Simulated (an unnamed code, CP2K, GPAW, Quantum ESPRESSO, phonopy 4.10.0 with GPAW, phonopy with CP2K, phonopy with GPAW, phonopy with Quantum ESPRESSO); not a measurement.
# HPbI (P3m1): modes at Γ in several programs, part 2 of 2

Is this structure of HPbI (P3m1) stable at the zone centre, and do the programs agree?

Quantum ESPRESSO 7.5; DFT PBEsol, scalar-relativistic, plane waves, PseudoDojo norm-conserving pseudopotentials (first level; the others are named where they enter).

So far, highest optical zone-centre mode (no LO-TO term) (cm⁻¹): step 5 (from forces to phonons, Quantum ESPRESSO PBEsol (own cell)) 534; step 8 (force constants by phonopy, CP2K PBEsol DZVP-MOLOPT-SR-GTH) 638.

The structure was built from a prototype and need not be the compound's stable phase.

## 10. Atoms to rest in the given cell, GPAW LDA dzp (continued)

Step by step:

```csv
step,energy less that of the first step (eV),largest force (eV/Å)
1,0.0000,0.0216
2,0.0000,0.0206
3,-0.0001,0.0043
4,-0.0001,0.0040
5,-0.0001,0.0032
6,-0.0001,0.0030
7,-0.0001,0.0013
```

The relaxed structure:

```
CELL_PARAMETERS angstrom
4.09148 0.00000 0.00000
-2.04574 3.54333 0.00000
0.00000 0.00000 4.86440
ATOMIC_POSITIONS crystal
Pb 0.00000 0.00000 0.83320
I 0.33333 0.66667 0.33311
H 0.66667 0.33333 0.83314
```

The symmetry went from P3m1 to P-6m2, so the modes below belong to that structure, in the cell as given.

## 11. Forces on displaced atoms, GPAW LDA dzp

forces.py reads:

```python
import os
import numpy as np
from ase.io import read, write
from gpaw import GPAW, FermiDirac
from glob import glob
from ase.parallel import parprint, world

def calculator(label):
    return GPAW(mode='lcao', basis='dzp', h=0.14, xc='LDA', kpts={'size': (6, 6, 6), 'gamma': True},
                occupations=FermiDirac(0.01), convergence={'density': 1e-7}, maxiter=200, txt=label + '.txt')

forces = []
for name in sorted(glob('POSCAR-*')):
    atoms = read(name, format='vasp')
    atoms.calc = calculator(name.replace('POSCAR', 'disp'))
    forces.append(atoms.get_forces())
    parprint(name, 'energy', round(atoms.get_potential_energy(), 6), 'eV  largest force', round(float(abs(forces[-1]).max()), 5), 'eV/A', flush=True)
if world.rank == 0:
    np.save('forces.npy', np.array(forces))
```

POSCAR reads:

```
Pb I  H 
 1.0000000000000000
     4.0914799889864932    0.0000000000000000    0.0000000000000000
    -2.0457399944932466    3.5433256095379777    0.0000000000000000
     0.0000000000000000    0.0000000000000000    4.8644046999999988
 Pb  I   H  
   1   1   1
Direct
  0.0000000000000000  0.0000000000000000 -0.1666666666666667
  0.3333333333333334  0.6666666666666667  0.3333333333333333
  0.6666666666666666  0.3333333333333334  0.8333333333333333
```

displace.py reads:

```python
import phonopy
from phonopy.interface.calculator import read_crystal_structure, write_supercells_with_displacements

cell, info = read_crystal_structure('POSCAR', interface_mode='vasp')
ph = phonopy.Phonopy(cell, supercell_matrix=[1, 1, 1], primitive_matrix='P')
ph.generate_displacements(distance=0.03)
write_supercells_with_displacements('vasp', ph.supercell, ph.supercells_with_displacements)
ph.save('phonopy_disp.yaml')
print(len(ph.supercells_with_displacements), 'displaced supercells of', len(ph.supercell), 'atoms')
```

Started as:

```bash
$ python displace.py
$ mpirun -n 4 gpaw python forces.py
```

Hardware: 4 MPI ranks of Arm Neoverse V2, shared host.

Numbers from this step:

| Property | Result |
| --- | --- |
| net force left over, by displaced cell | 0.00252, 0.00488, 0.01234 eV/Å |

The largest force components lie between 0.028 and 0.042 eV/Å. The forces don't sum to zero: up to 0.012 eV/Å is left over, a ripple of the grid that the frequencies inherit.

## 12. Force constants by phonopy, GPAW LDA dzp

phonons.py reads:

```python
import numpy as np
import phonopy

ph = phonopy.load('phonopy_disp.yaml', produce_fc=False, is_nac=False)
f = np.load('forces.npy')
ph.forces = f - f.mean(axis=1, keepdims=True)
ph.produce_force_constants()
ph.symmetrize_force_constants()
ph.run_qpoints([[0, 0, 0]])
print('THz', np.round(ph.qpoints.frequencies[0], 3))
ph.set_irreps([0, 0, 0], degeneracy_tolerance=0.05)
ph.show_irreps()
```

Started as:

```bash
$ python phonons.py
```

Worked out from the results:

- highest optical zone-centre mode (no LO-TO term): 637.2 cm⁻¹
- lowest optical zone-centre mode: 35.81 cm⁻¹

No LO-TO term; unit eigenvectors of the mass-weighted matrix. The modes at Γ (shares of kinetic energy by element, %):

```csv
mode,frequency (cm⁻¹),Pb %,I %,H %
1,0.0,62,38,0
2,0.0,62,38,0
3,0.0,62,38,0
4,35.8,38,61,1
5,35.8,38,61,1
6,62.4,38,62,0
7,492.2,0,1,99
8,492.2,0,1,99
9,637.2,0,0,100
```

The highest optical mode goes from 534 cm⁻¹ in the first level to 637 cm⁻¹ in the same cell, which was relaxed with PBEsol and not with LDA.

## 13. The two compared: Quantum ESPRESSO PBEsol PseudoDojo 64 (own cell) and GPAW LDA dzp

Modes are paired by rank here, not by symmetry.

Numbers from this step:

```yaml
root_mean_square_difference: 50.72 cm⁻¹
largest_difference: 103.1 cm⁻¹
```

Mode numbers are those of the first run; the acoustic modes at Γ are left out. Frequencies side by side, by row:

```csv
q (reciprocal lattice),mode,Quantum ESPRESSO PBEsol PseudoDojo 64 (own cell) (cm⁻¹),GPAW LDA dzp (cm⁻¹)
0 0 0,4,40.71,35.81
0 0 0,5,40.87,35.81
0 0 0,6,40.87,62.38
0 0 0,7,441.7,492.2
0 0 0,8,534.1,492.2
0 0 0,9,534.1,637.2
```

The largest difference on the solved modes is 103.1 cm⁻¹, 19 % of the first level's highest frequency, between 534 and 637 cm⁻¹ as paired by rank.

## 14. All levels side by side

Results are set side by side.

Optical modes at the zone centre, no LO-TO term. Levels:

```csv
level,volume (Å³/atom),highest (cm⁻¹),median (cm⁻¹),lowest optical (cm⁻¹),imaginary modes
Quantum ESPRESSO PBEsol PseudoDojo 64 (own cell),23.51,534.1,241.3,40.7,0
CP2K PBEsol DZVP-MOLOPT-SR-GTH 800,23.51,638.3,287.1,38.3,0
GPAW LDA dzp,23.51,637.2,277.3,35.8,0
```

The highest mode spans 534.1 to 638.3 cm⁻¹ over the rows.

## 15. Results

* space group after relaxation: P3m1
* highest and lowest optical mode, Quantum ESPRESSO PBEsol PseudoDojo 64 (own cell): 534 and 41 cm⁻¹
* highest and lowest optical mode, CP2K PBEsol DZVP-MOLOPT-SR-GTH 800: 638 and 38 cm⁻¹
* highest and lowest optical mode, GPAW LDA dzp: 637 and 36 cm⁻¹
* highest optical zone-centre mode (no LO-TO term) (first level): 534.1 cm⁻¹

In words: With Quantum ESPRESSO PBEsol the optical modes of HPbI at the zone centre run from 41 to 534 cm⁻¹, so it is stable at Γ. Without the LO-TO term the highest polar mode is the transverse one. In the first level's cell, GPAW LDA dzp misses Quantum ESPRESSO PBEsol PseudoDojo 64 by 9.5 %, and CP2K PBEsol DZVP-MOLOPT-SR-GTH 800, the farthest, misses it by 9.8 % of its highest frequency (root mean square). CP2K PBEsol DZVP-MOLOPT-SR-GTH 800 and GPAW LDA dzp stand 1.7 % apart by the same measure, nearer to each other than either is to the first. The forces of GPAW LDA dzp don't sum to zero, a ripple of the grid, which takes part in the differences above. Where modes are paired by rank, a crossing of modes can hide larger changes than these shares show. No row of the table has an imaginary mode at the zone centre; other wavevectors were not solved. No LO-TO term was added to the displaced-cell results, so polar modes near Γ lack their splitting. These are harmonic frequencies at zero temperature: anharmonic shifts and linewidths and thermal expansion are left out. Spin-orbit coupling is left out, which can matter for the heavy elements here. The unnamed code's run uses PAW files made for PBE under another functional. The structure is a hypothetical one, built on a prototype.

[Host names and launcher messages were left out of these logs when they were recorded.]

[Logs are printed without paths, hosts, clocks, repeated set-up lines and the standing remarks that a program may print on its own settings, such as how far it seeks lower states.]

[Hosts, paths, dates, database ids (printed as entryN), source tags and the programs' standing remarks are cut or masked in the printed files.]
